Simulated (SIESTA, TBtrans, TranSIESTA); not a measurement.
# Green-function transport: 11 atomic layers of GaAs(001), As-terminated, between Pd(100) leads (relaxed at zero bias, lead layers held), part 3 of 4

Aim: how much does the transmission of 11 atomic layers of GaAs(001), As-terminated, between Pd(100) leads (relaxed at zero bias, lead layers held) hang on the level of theory, and what does each level cost? The current runs along the third cell vector; the first and last atoms are layers of the leads.

SIESTA 5.4.2, TranSIESTA 5.4.2 and TBtrans 5.4.2; PBE, numerical atomic orbitals (DZP), PseudoDojo norm-conserving files converted to PSML; other levels are named step by step (the session's first sound run).

So far. Step 4 (Self-consistent junction, 0 V): The cycle met its tolerances with 336 electrons missing, so this case is not a sound solution and its transmission is not used. The charge balance is the check that shows it. Step 5 (The junction at zero bias, case periodic cell): Counted from each run's Fermi level, the end layer's on-site energies lie 0.012 eV from those of the bulk electrode, a small step on average.

In doubt: a PseudoDojo file used here is known to give poor structures and forces (steps 6, 7, 8), which bears on pressures, cells, forces and phonons.

## 6. T(E) at 0 V

This step: PBE, numerical atomic orbitals (DZP), PseudoDojo norm-conserving files converted to PSML; Hamiltonian of the periodic cell between leads' self-energies (TBtrans 5.4.2).

T(E) comes from the Green function of the saved Hamiltonian with both leads attached, energy by energy.

The input, TBT.fdf:

```
TS.Voltage 0 eV
TBT.HS DEV.TSHS
%block TBT.k
  14 0 0 0.0
  0 14 0 0.0
  0 0 1 0.0
%endblock TBT.k
%block TBT.Contour.line
  from -0.62 eV to 0.62 eV
  delta 0.04 eV
  method mid-rule
%endblock TBT.Contour.line
TBT.T.Bulk true
TBT.DOS.Gf true
TBT.T.Eig 0
TBT.Elecs.Eta 0.0001 eV
%include DEV.fdf
```

The run is started by

```console
$ OMP_NUM_THREADS=1 mpirun -n 4 tbtrans TBT.fdf > periodic.tbt0.out
```

The program printed:

```text
[set-up: chosen lines alone; mixer, timer, moment and ruler lines and repeats of a warning are left out throughout]
                           *  WELCOME TO TBtrans  *
reinit: Reading from file TBT.fdf
reinit: System Label: DEV
tbt: Number of transport k-points = 100
tbt: Electronic temperature (reference)             =  300.0000 K
tbt: No applied bias
tbt:           >> Electrodes <<
tbt: >> Left
tbt:   Chemical shift                               =    0.000000 eV
tbt:   Electronic temperature                       =  300.000000 K
tbt:   Electrode self-energy imaginary Eta          =  0.1000E-03 eV
tbt: >> Right
tbt:   Chemical shift                               =    0.000000 eV
tbt:   Electronic temperature                       =  300.000000 K
tbt:   Electrode self-energy imaginary Eta          =  0.1000E-03 eV
ts:              >> TBtrans contour <<
 Left principal cell is perfect!
 Right principal cell is perfect!
Region (21): [A]-device
  [ 9 -- 29 ]
  [ 1 -- 8 ]
  [ 9 -- 14 ]
  [ 30 -- 37 ]
  [ 23 -- 29 ]
Region (4): [TRI] device region
tbt: [memory] sum of electrode and sparse: 16.868 MB
tbt: Estimated file size of DEV.TBT.nc: 8.229 MB
[...]
Currents (ensure entire Fermi function window):
Left -> Right, V [V] / I [A]:  0.00000     V /  0.00000     A
Left -> Right, V [V] / P [W]:  0.00000     V /  0.00000     W
```

It took 4.8 min on 4 MPI ranks of Arm Neoverse V2, shared host; peak memory 0.25 GiB.

Numbers from this step:

```
transmission at the Fermi level : 0.07050
open channels of the lead       : 3.163
conductance                     : 0.06618 G₀
conductance per area            : 3.30e13 S/m²
```

One spin. The transmission by energy, zero at the Fermi level:

energy (eV), transmission and a bar from the least value:
```
   -0.600     0.0468 #############
   -0.560     0.0447 ###########
   -0.520     0.0428 ##########
   -0.480     0.0417 #########
   -0.440     0.0396 ########
   -0.400     0.0433 ##########
   -0.360     0.0455 ############
   -0.320     0.0655 #########################
   -0.280     0.0563 ###################
   -0.240     0.0531 #################
   -0.200     0.0621 #######################
   -0.160     0.0612 ######################
   -0.120     0.0733 ##############################
   -0.080     0.0696 ############################
   -0.040     0.0647 ########################
    0.000     0.0705 ############################
    0.040     0.0607 ######################
    0.080     0.0619 #######################
    0.120     0.0711 #############################
    0.160     0.0734 ##############################
    0.200     0.0493 ##############
    0.240     0.0272 
    0.280     0.0283 #
    0.320     0.0340 ####
    0.360     0.0381 #######
    0.400     0.0354 #####
    0.440     0.0354 #####
    0.480     0.0374 #######
    0.520     0.0390 ########
    0.560     0.0450 ############
    0.600     0.0498 ###############
```

At the mean Fermi level; k in fractions of b1, b2. Transmission by k, the first 40 of 100 rows:

```csv
k1,k2,weight,t
-0.4286,0,0.0102,0.1312
-0.3571,0,0.0102,0.08459
-0.2857,0,0.0102,0.07895
-0.2143,0,0.0102,0.01061
-0.1429,0,0.0102,0.05274
-0.07143,0,0.0102,0.6767
0,0,0.005102,0.7411
0.5,0,0.005102,0.215
-0.4286,0.07143,0.0102,0.1105
-0.3571,0.07143,0.0102,0.06265
-0.2857,0.07143,0.0102,0.1279
-0.2143,0.07143,0.0102,0.1033
-0.1429,0.07143,0.0102,0.1682
-0.07143,0.07143,0.0102,0.6483
0,0.07143,0.0102,0.6296
0.07143,0.07143,0.0102,0.6483
0.1429,0.07143,0.0102,0.1682
0.2143,0.07143,0.0102,0.1033
0.2857,0.07143,0.0102,0.1279
0.3571,0.07143,0.0102,0.06265
0.4286,0.07143,0.0102,0.1105
0.5,0.07143,0.0102,0.1961
-0.4286,0.1429,0.0102,0.00137
-0.3571,0.1429,0.0102,0.002108
-0.2857,0.1429,0.0102,0.003648
-0.2143,0.1429,0.0102,0.02536
-0.1429,0.1429,0.0102,0.06366
-0.07143,0.1429,0.0102,0.1481
0,0.1429,0.0102,0.05485
0.07143,0.1429,0.0102,0.1481
0.1429,0.1429,0.0102,0.06366
0.2143,0.1429,0.0102,0.02536
0.2857,0.1429,0.0102,0.003648
0.3571,0.1429,0.0102,0.002108
0.4286,0.1429,0.0102,0.00137
0.5,0.1429,0.0102,0.008481
-0.4286,0.2143,0.0102,3.03e-4
-0.3571,0.2143,0.0102,8.02e-6
-0.2857,0.2143,0.0102,0.002739
-0.2143,0.2143,0.0102,0.00368
```

Mulliken DOS an atom, one spin over height of the atomic layer and energy from the Fermi level.

Ten even steps from '_' (0.01 states/eV) to '@' (1.84 states/eV), each cell a mean:
```
......__________________....____
..________________________..____
::....__________________......__
..______________________________
..______________________________
....______________________..____
....______________________....__
::......________________......::
::....__________________....::::
--..______________________..--==
##--....__________________::==**
##--..____________________::==##
**--______________________--**%%
##--______________________--**@@
%%--______________________--**@@
##==______________________==##%%
%%==______________________==####
##--______________________--****
##--______________________--****
##==______________________--**++
##--______________________--++==
##--______________________--++==
```
Columns: height of the atomic layer (Å) from 8.87 to 33.1 (not evenly spaced); rows upwards: energy from the Fermi level (eV) from -0.6 to 0.6.

One spin. Open channels of the lead against energy, zero at the Fermi level:

energy (eV), open channels of the lead and a bar from the least value:
```
   -0.600       4.65 ############################
   -0.560       4.42 ##########################
   -0.480       4.57 ###########################
   -0.440       4.55 ###########################
   -0.360       4.65 ############################
   -0.320       4.73 ############################
   -0.240       4.61 ###########################
   -0.200       4.65 ############################
   -0.160       4.95 ##############################
   -0.080       4.26 ########################
   -0.040       3.65 ####################
    0.000       3.16 ################
    0.040       2.69 ############
    0.080       2.27 #########
    0.160       1.98 ######
    0.200       1.68 ####
    0.240       1.47 ##
    0.320       1.19 
    0.360       1.19 
    0.440       1.31 #
    0.480       1.31 #
    0.560       1.29 #
    0.600       1.29 #
```

One spin; device region. Table of density of states, device by energy, zero at the Fermi level; read off at these points:

```csv
energy (eV),"density of states, device (states/eV)"
-0.600,9.93
-0.560,9.48
-0.480,11.2
-0.440,11.0
-0.360,11.2
-0.320,12.3
-0.280,13.4
-0.240,12.2
-0.200,12.5
-0.160,12.9
-0.080,11.7
-0.040,9.42
0.000,12.8
0.040,8.34
0.080,6.66
0.160,5.35
0.200,5.05
0.240,2.97
0.320,2.71
0.360,2.50
0.440,2.38
0.480,4.12
0.560,3.01
0.600,2.65
```

The conductance is 0.0662 G0. By hand: With G0 = 2e²/h = 77.48 µS, G = 0.0662 × 77.48 µS = 5.13 µS, a resistance of 195 kΩ a cell. Per area that is a resistance of 0.0303 Ω µm².

## 7. The junction at zero bias, case basis SZP, periodic cell

This step: PBE, numerical atomic orbitals (SZP), PseudoDojo norm-conserving files converted to PSML; periodic run of the junction (SIESTA 5.4.2).

Changed here: basis SZP, periodic cell. A smaller basis is cheaper as a rule and a larger one more complete; the conductance shows what that is worth. The electrode was run again at this level first.

The input, DEV.fdf:

```
SystemLabel DEV
NumberOfAtoms 37
NumberOfSpecies 3
%block ChemicalSpeciesLabel
  1 46 Pd
  2 33 As
  3 31 Ga
%endblock ChemicalSpeciesLabel
LatticeConstant 1.0 Ang
%block LatticeVectors
  3.940000 0.000000 0.000000
  0.000000 3.940000 0.000000
  0.000000 0.000000 41.990242
%endblock LatticeVectors
AtomicCoordinatesFormat Ang
%block AtomicCoordinatesAndAtomicSpecies
  0.000000 0.000000 0.985000 1
  1.970000 1.970000 0.985000 1
  1.970000 0.000000 2.955000 1
  0.000000 1.970000 2.955000 1
  0.000000 0.000000 4.925000 1
  1.970000 1.970000 4.925000 1
  1.970000 0.000000 6.895000 1
  0.000000 1.970000 6.895000 1
  0.000000 0.000000 8.898115 1
  1.970000 1.970000 8.851780 1
  1.970000 -0.000000 10.809752 1
  0.000000 1.970000 10.937600 1
  -0.000000 -0.000000 12.484055 2
  1.970000 0.000000 14.104060 3
  1.970000 1.970000 15.587205 2
  0.000000 1.970000 17.067426 3
  -0.000000 0.000000 18.535911 2
  1.970000 0.000000 20.010206 3
  1.970000 1.970000 21.485055 2
  -0.000000 1.970000 22.953090 3
  -0.000000 0.000000 24.433216 2
  1.970000 -0.000000 25.915875 3
  1.970000 1.970000 27.535567 2
  1.970000 0.000000 29.210768 1
  0.000000 1.970000 29.082831 1
  0.000000 0.000000 31.170592 1
  1.970000 1.970000 31.123535 1
  1.970000 0.000000 33.121293 1
  -0.000000 1.970000 33.135895 1
  0.000000 0.000000 35.095242 1
  1.970000 1.970000 35.095242 1
  1.970000 0.000000 37.065242 1
  0.000000 1.970000 37.065242 1
  0.000000 0.000000 39.035242 1
  1.970000 1.970000 39.035242 1
  1.970000 0.000000 41.005242 1
  0.000000 1.970000 41.005242 1
%endblock AtomicCoordinatesAndAtomicSpecies
XC.Functional GGA
XC.Authors PBE
PAO.BasisSize SZP
PAO.EnergyShift 0.01 Ry
PAO.SplitNorm 0.15
Mesh.Cutoff 300 Ry
ElectronicTemperature 300 K
Spin non-polarized
MaxSCFIterations 200
SCF.MustConverge true
SCF.DM.Tolerance 0.0001
SCF.H.Tolerance 0.001 eV
SCF.Mixer.Method Pulay
SCF.Mixer.Weight 0.05
SCF.Mixer.History 10
WriteMullikenPop 1
%block kgrid.MonkhorstPack
  8 0 0 0.0
  0 8 0 0.0
  0 0 2 0.0
%endblock kgrid.MonkhorstPack
%block TS.Elecs
  Left
  Right
%endblock TS.Elecs
%block TS.Elec.Left
  HS ELEC.TSHS
  DM-init bulk
  chemical-potential Left
  semi-inf-direction -A3
  electrode-position 1
  bulk true
  Eta 0.0001 eV
  Out-of-core true
  tbt.Out-of-core false
%endblock TS.Elec.Left
%block TS.Elec.Right
  HS ELEC.TSHS
  DM-init bulk
  chemical-potential Right
  semi-inf-direction +A3
  electrode-position end -1
  bulk true
  Eta 0.0001 eV
  Out-of-core true
  tbt.Out-of-core false
%endblock TS.Elec.Right
%block TS.ChemPots
  Left
  Right
%endblock TS.ChemPots
%block TS.ChemPot.Left
  mu V/2
  contour.eq
    begin
      C-Left
      T-Left
    end
%endblock TS.ChemPot.Left
%block TS.Contour.C-Left
  part circle
  from -110.0 eV + V/2 to -10 kT + V/2
  points 40
  method g-legendre
%endblock TS.Contour.C-Left
%block TS.Contour.T-Left
  part tail
  from prev to inf
  points 10
  method g-fermi
%endblock TS.Contour.T-Left
%block TS.ChemPot.Right
  mu -V/2
  contour.eq
    begin
      C-Right
      T-Right
    end
%endblock TS.ChemPot.Right
%block TS.Contour.C-Right
  part circle
  from -110.0 eV - V/2 to -10 kT - V/2
  points 40
  method g-legendre
%endblock TS.Contour.C-Right
%block TS.Contour.T-Right
  part tail
  from prev to inf
  points 10
  method g-fermi
%endblock TS.Contour.T-Right
TS.Elecs.Neglect.Principal true
TS.Contours.Eq.Pole 2.5 eV
%block TS.Contours.nEq
  neq
%endblock TS.Contours.nEq
%block TS.Contour.nEq.neq
  part line
  from -|V|/2 - 5 kT to |V|/2 + 5 kT
  delta 0.02 eV
  method mid-rule
%endblock TS.Contour.nEq.neq
Diag.ParallelOverK true
SaveElectrostaticPotential true
DM.UseSaveDM true
SolutionMethod diagon
TS.HS.Save true
```

The run is started by

```console
$ OMP_NUM_THREADS=1 mpirun -n 4 siesta DEV.fdf > szp.scf0.out
```

The program printed:

```text
[...]
initatomlists: Number of atoms, orbitals, and projectors:     37   492   666
siesta: k-grid: Number of k-points = 77
Attempting to read DM from file... Failed...
InitMesh: MESH = 48 x 48 x 450 = 1036800
[...]
iscf     Eharris(eV)        E_KS(eV)     FreeEng(eV)     dDmax    Ef(eV) dHmax(eV)
[...]
scf:   31  -123534.276644  -123534.276654  -123534.414248  0.000058 -5.071672  0.002857
   scf:   32  -123534.276644  -123534.276649  -123534.414248  0.000033 -5.071638  0.002871
   scf:   33  -123534.276642  -123534.276646  -123534.414248  0.000020 -5.071601  0.001094
   scf:   34  -123534.276642  -123534.276644  -123534.414248  0.000017 -5.071574  0.000596
[...]
SCF Convergence by DM+H criterion
max |DM_out - DM_in|         :     0.0000170137
max |H_out - H_in|      (eV) :     0.0005956806
SCF cycle converged after 34 iterations
siesta:         Total = -123534.276644
siesta:         Fermi =      -5.071574
Job completed
```

It took 6.7 min on 4 MPI ranks; peak memory 1.5 GiB.

Counted from each run's Fermi level, the end layer's on-site energies lie 0.019 eV from those of the bulk electrode, a small step on average.

## 8. Transmission at zero bias

This step: PBE, numerical atomic orbitals (SZP), PseudoDojo norm-conserving files converted to PSML; Hamiltonian of the periodic cell between leads' self-energies (TBtrans 5.4.2).

TBT.fdf is that of step 6.

The run is started by

```console
$ OMP_NUM_THREADS=1 mpirun -n 4 tbtrans TBT.fdf > szp.tbt0.out
```

The program printed:

```text
[set-up: chosen lines alone; mixer, timer, moment and ruler lines and repeats of a warning are left out throughout]
                           *  WELCOME TO TBtrans  *
reinit: Reading from file TBT.fdf
reinit: System Label: DEV
tbt: Number of transport k-points = 100
tbt: Electronic temperature (reference)             =  300.0000 K
tbt: No applied bias
tbt:           >> Electrodes <<
tbt: >> Left
tbt:   Chemical shift                               =    0.000000 eV
tbt:   Electronic temperature                       =  300.000000 K
[...]
tbt:   Electronic temperature                       =  300.000000 K
tbt:   Electrode self-energy imaginary Eta          =  0.1000E-03 eV
ts:              >> TBtrans contour <<
 Left principal cell is perfect!
 Right principal cell is perfect!
Region (21): [A]-device
  [ 9 -- 29 ]
  [ 1 -- 8 ]
  [ 9 -- 14 ]
  [ 30 -- 37 ]
  [ 23 -- 29 ]
Region (4): [TRI] device region
tbt: [memory] sum of electrode and sparse: 10.576 MB
tbt: Estimated file size of DEV.TBT.nc: 5.863 MB
[...]
Currents (ensure entire Fermi function window):
Left -> Right, V [V] / I [A]:  0.00000     V /  0.00000     A
Left -> Right, V [V] / P [W]:  0.00000     V /  0.00000     W
```

Elapsed: 97 s, on 4 MPI ranks; peak memory 0.22 GiB.

One spin. Table of transmission by energy, zero at the Fermi level:

```csv
energy (eV),transmission
-0.600,0.0454
-0.560,0.0443
-0.480,0.0419
-0.440,0.0398
-0.360,0.0455
-0.320,0.0658
-0.240,0.0564
-0.200,0.0680
-0.160,0.0570
-0.080,0.0742
-0.040,0.0646
0.000,0.0652
0.040,0.0573
0.080,0.0605
0.120,0.0793
0.160,0.0665
0.200,0.0277
0.240,0.0258
0.320,0.0274
0.360,0.0335
0.440,0.0297
0.480,0.0307
0.560,0.0332
0.600,0.0353
```

The conductance is 0.0637 G0, 3.7 % under that of the case periodic cell. Per area that is a resistance of 0.0314 Ω µm².

## 9. Self-consistent junction, 0 V, case functional LDA, periodic cell

This step: LDA, numerical atomic orbitals (DZP), PseudoDojo norm-conserving files converted to PSML; periodic run of the junction (SIESTA 5.4.2).

Changed here: functional LDA, periodic cell. The functional moves the levels of the channel against the Fermi level. The electrode was run again at this level first.

DEV.fdf, as its differences from that of step 7:

```diff
@@ -54,5 +54,5 @@
 %endblock AtomicCoordinatesAndAtomicSpecies
-XC.Functional GGA
-XC.Authors PBE
-PAO.BasisSize SZP
+XC.Functional LDA
+XC.Authors PW92
+PAO.BasisSize DZP
 PAO.EnergyShift 0.01 Ry
@@ -87,3 +87,3 @@
   Eta 0.0001 eV
-  Out-of-core true
+  Out-of-core false
   tbt.Out-of-core false
@@ -98,3 +98,3 @@
   Eta 0.0001 eV
-  Out-of-core true
+  Out-of-core false
   tbt.Out-of-core false
```

The run is started by

```console
$ OMP_NUM_THREADS=1 mpirun -n 4 siesta DEV.fdf > lda.scf0.out
```

The program printed:

```text
[...]
initatomlists: Number of atoms, orbitals, and projectors:     37   692   666
siesta: k-grid: Number of k-points = 77
Attempting to read DM from file... Failed...
InitMesh: MESH = 48 x 48 x 450 = 1036800
[...]
iscf     Eharris(eV)        E_KS(eV)     FreeEng(eV)     dDmax    Ef(eV) dHmax(eV)
[...]
scf:   32  -123140.505490  -123140.505498  -123140.641589  0.000049 -5.017628  0.002116
   scf:   33  -123140.505496  -123140.505497  -123140.641589  0.000031 -5.017598  0.001313
   scf:   34  -123140.505504  -123140.505501  -123140.641589  0.000036 -5.017569  0.001265
   scf:   35  -123140.505500  -123140.505500  -123140.641589  0.000012 -5.017578  0.000983
[...]
SCF Convergence by DM+H criterion
max |DM_out - DM_in|         :     0.0000117465
max |H_out - H_in|      (eV) :     0.0009833345
SCF cycle converged after 35 iterations
siesta:         Total = -123140.505500
siesta:         Fermi =      -5.017578
Job completed
```

Wall time 17 min (4 MPI ranks); peak memory 1.8 GiB.

Counted from each run's Fermi level, the end layer's on-site energies lie 0.013 eV from those of the bulk electrode, a small step on average. The largest force on an atom between the electrode layers is 0.42 eV/Å.

## 10. Transmission at zero bias

This step: LDA, numerical atomic orbitals (DZP), PseudoDojo norm-conserving files converted to PSML; Hamiltonian of the periodic cell between leads' self-energies (TBtrans 5.4.2).

TBT.fdf is that of step 8.

The run is started by

```console
$ OMP_NUM_THREADS=1 mpirun -n 4 tbtrans TBT.fdf > lda.tbt0.out
```

The program printed:

```text
[set-up: chosen lines alone; mixer, timer, moment and ruler lines and repeats of a warning are left out throughout]
                           *  WELCOME TO TBtrans  *
reinit: Reading from file TBT.fdf
reinit: System Label: DEV
tbt: Number of transport k-points = 100
tbt: Electronic temperature (reference)             =  300.0000 K
tbt: No applied bias
tbt:           >> Electrodes <<
tbt: >> Left
tbt:   Chemical shift                               =    0.000000 eV
tbt:   Electronic temperature                       =  300.000000 K
[...]
tbt:   Electronic temperature                       =  300.000000 K
tbt:   Electrode self-energy imaginary Eta          =  0.1000E-03 eV
ts:              >> TBtrans contour <<
 Left principal cell is perfect!
 Right principal cell is perfect!
Region (21): [A]-device
  [ 9 -- 29 ]
  [ 1 -- 8 ]
  [ 9 -- 14 ]
  [ 30 -- 37 ]
  [ 23 -- 29 ]
Region (4): [TRI] device region
tbt: [memory] sum of electrode and sparse: 16.376 MB
tbt: Estimated file size of DEV.TBT.nc: 8.229 MB
[...]
Currents (ensure entire Fermi function window):
Left -> Right, V [V] / I [A]:  0.00000     V /  0.00000     A
Left -> Right, V [V] / P [W]:  0.00000     V /  0.00000     W
```

Elapsed: 4.8 min, on 4 MPI ranks; peak memory 0.25 GiB.

One spin. Table of transmission by energy, zero at the Fermi level:

```csv
energy (eV),transmission
-0.600,0.0587
-0.560,0.0551
-0.520,0.0506
-0.480,0.0500
-0.440,0.0475
-0.400,0.0520
-0.360,0.0552
-0.320,0.0785
-0.280,0.0692
-0.240,0.0673
-0.200,0.0765
-0.160,0.0784
-0.120,0.0851
-0.080,0.0828
-0.040,0.0793
0.000,0.0857
0.040,0.0754
0.080,0.0749
0.120,0.0940
0.160,0.0913
0.200,0.0578
0.240,0.0332
0.280,0.0353
0.320,0.0426
0.360,0.0475
0.400,0.0446
0.440,0.0488
0.480,0.0523
0.520,0.0566
0.560,0.0619
0.600,0.0662
```

The conductance is 0.0809 G0, 22 % over that of the case periodic cell. The layers next to the electrodes carry up to 2.8 times the density of states of their neighbours, as a mean over the energy window, which a clean join to the bulk electrodes would not give, so these densities of states aren't the junction's own. In two junctions of this kind that were run again with their own Hamiltonian in the electrode layers, the excess vanished and the conductance moved by 4 and 5 % (one of them with a smaller broadening too); single k-points can move more. Per area that is a resistance of 0.0248 Ω µm².

(Part 3 of 4 ends here.)

[Logs are printed without paths, hosts, clocks, repeated set-up lines and the standing remarks that a program may print on its own settings, such as how far it seeks lower states.]

[Hosts, paths, dates, database ids (printed as entryN), source tags and the programs' standing remarks are cut or masked in the printed files.]

[The hand estimate by Mott's formula is printed only where it lies within 25 % of the full integral.]
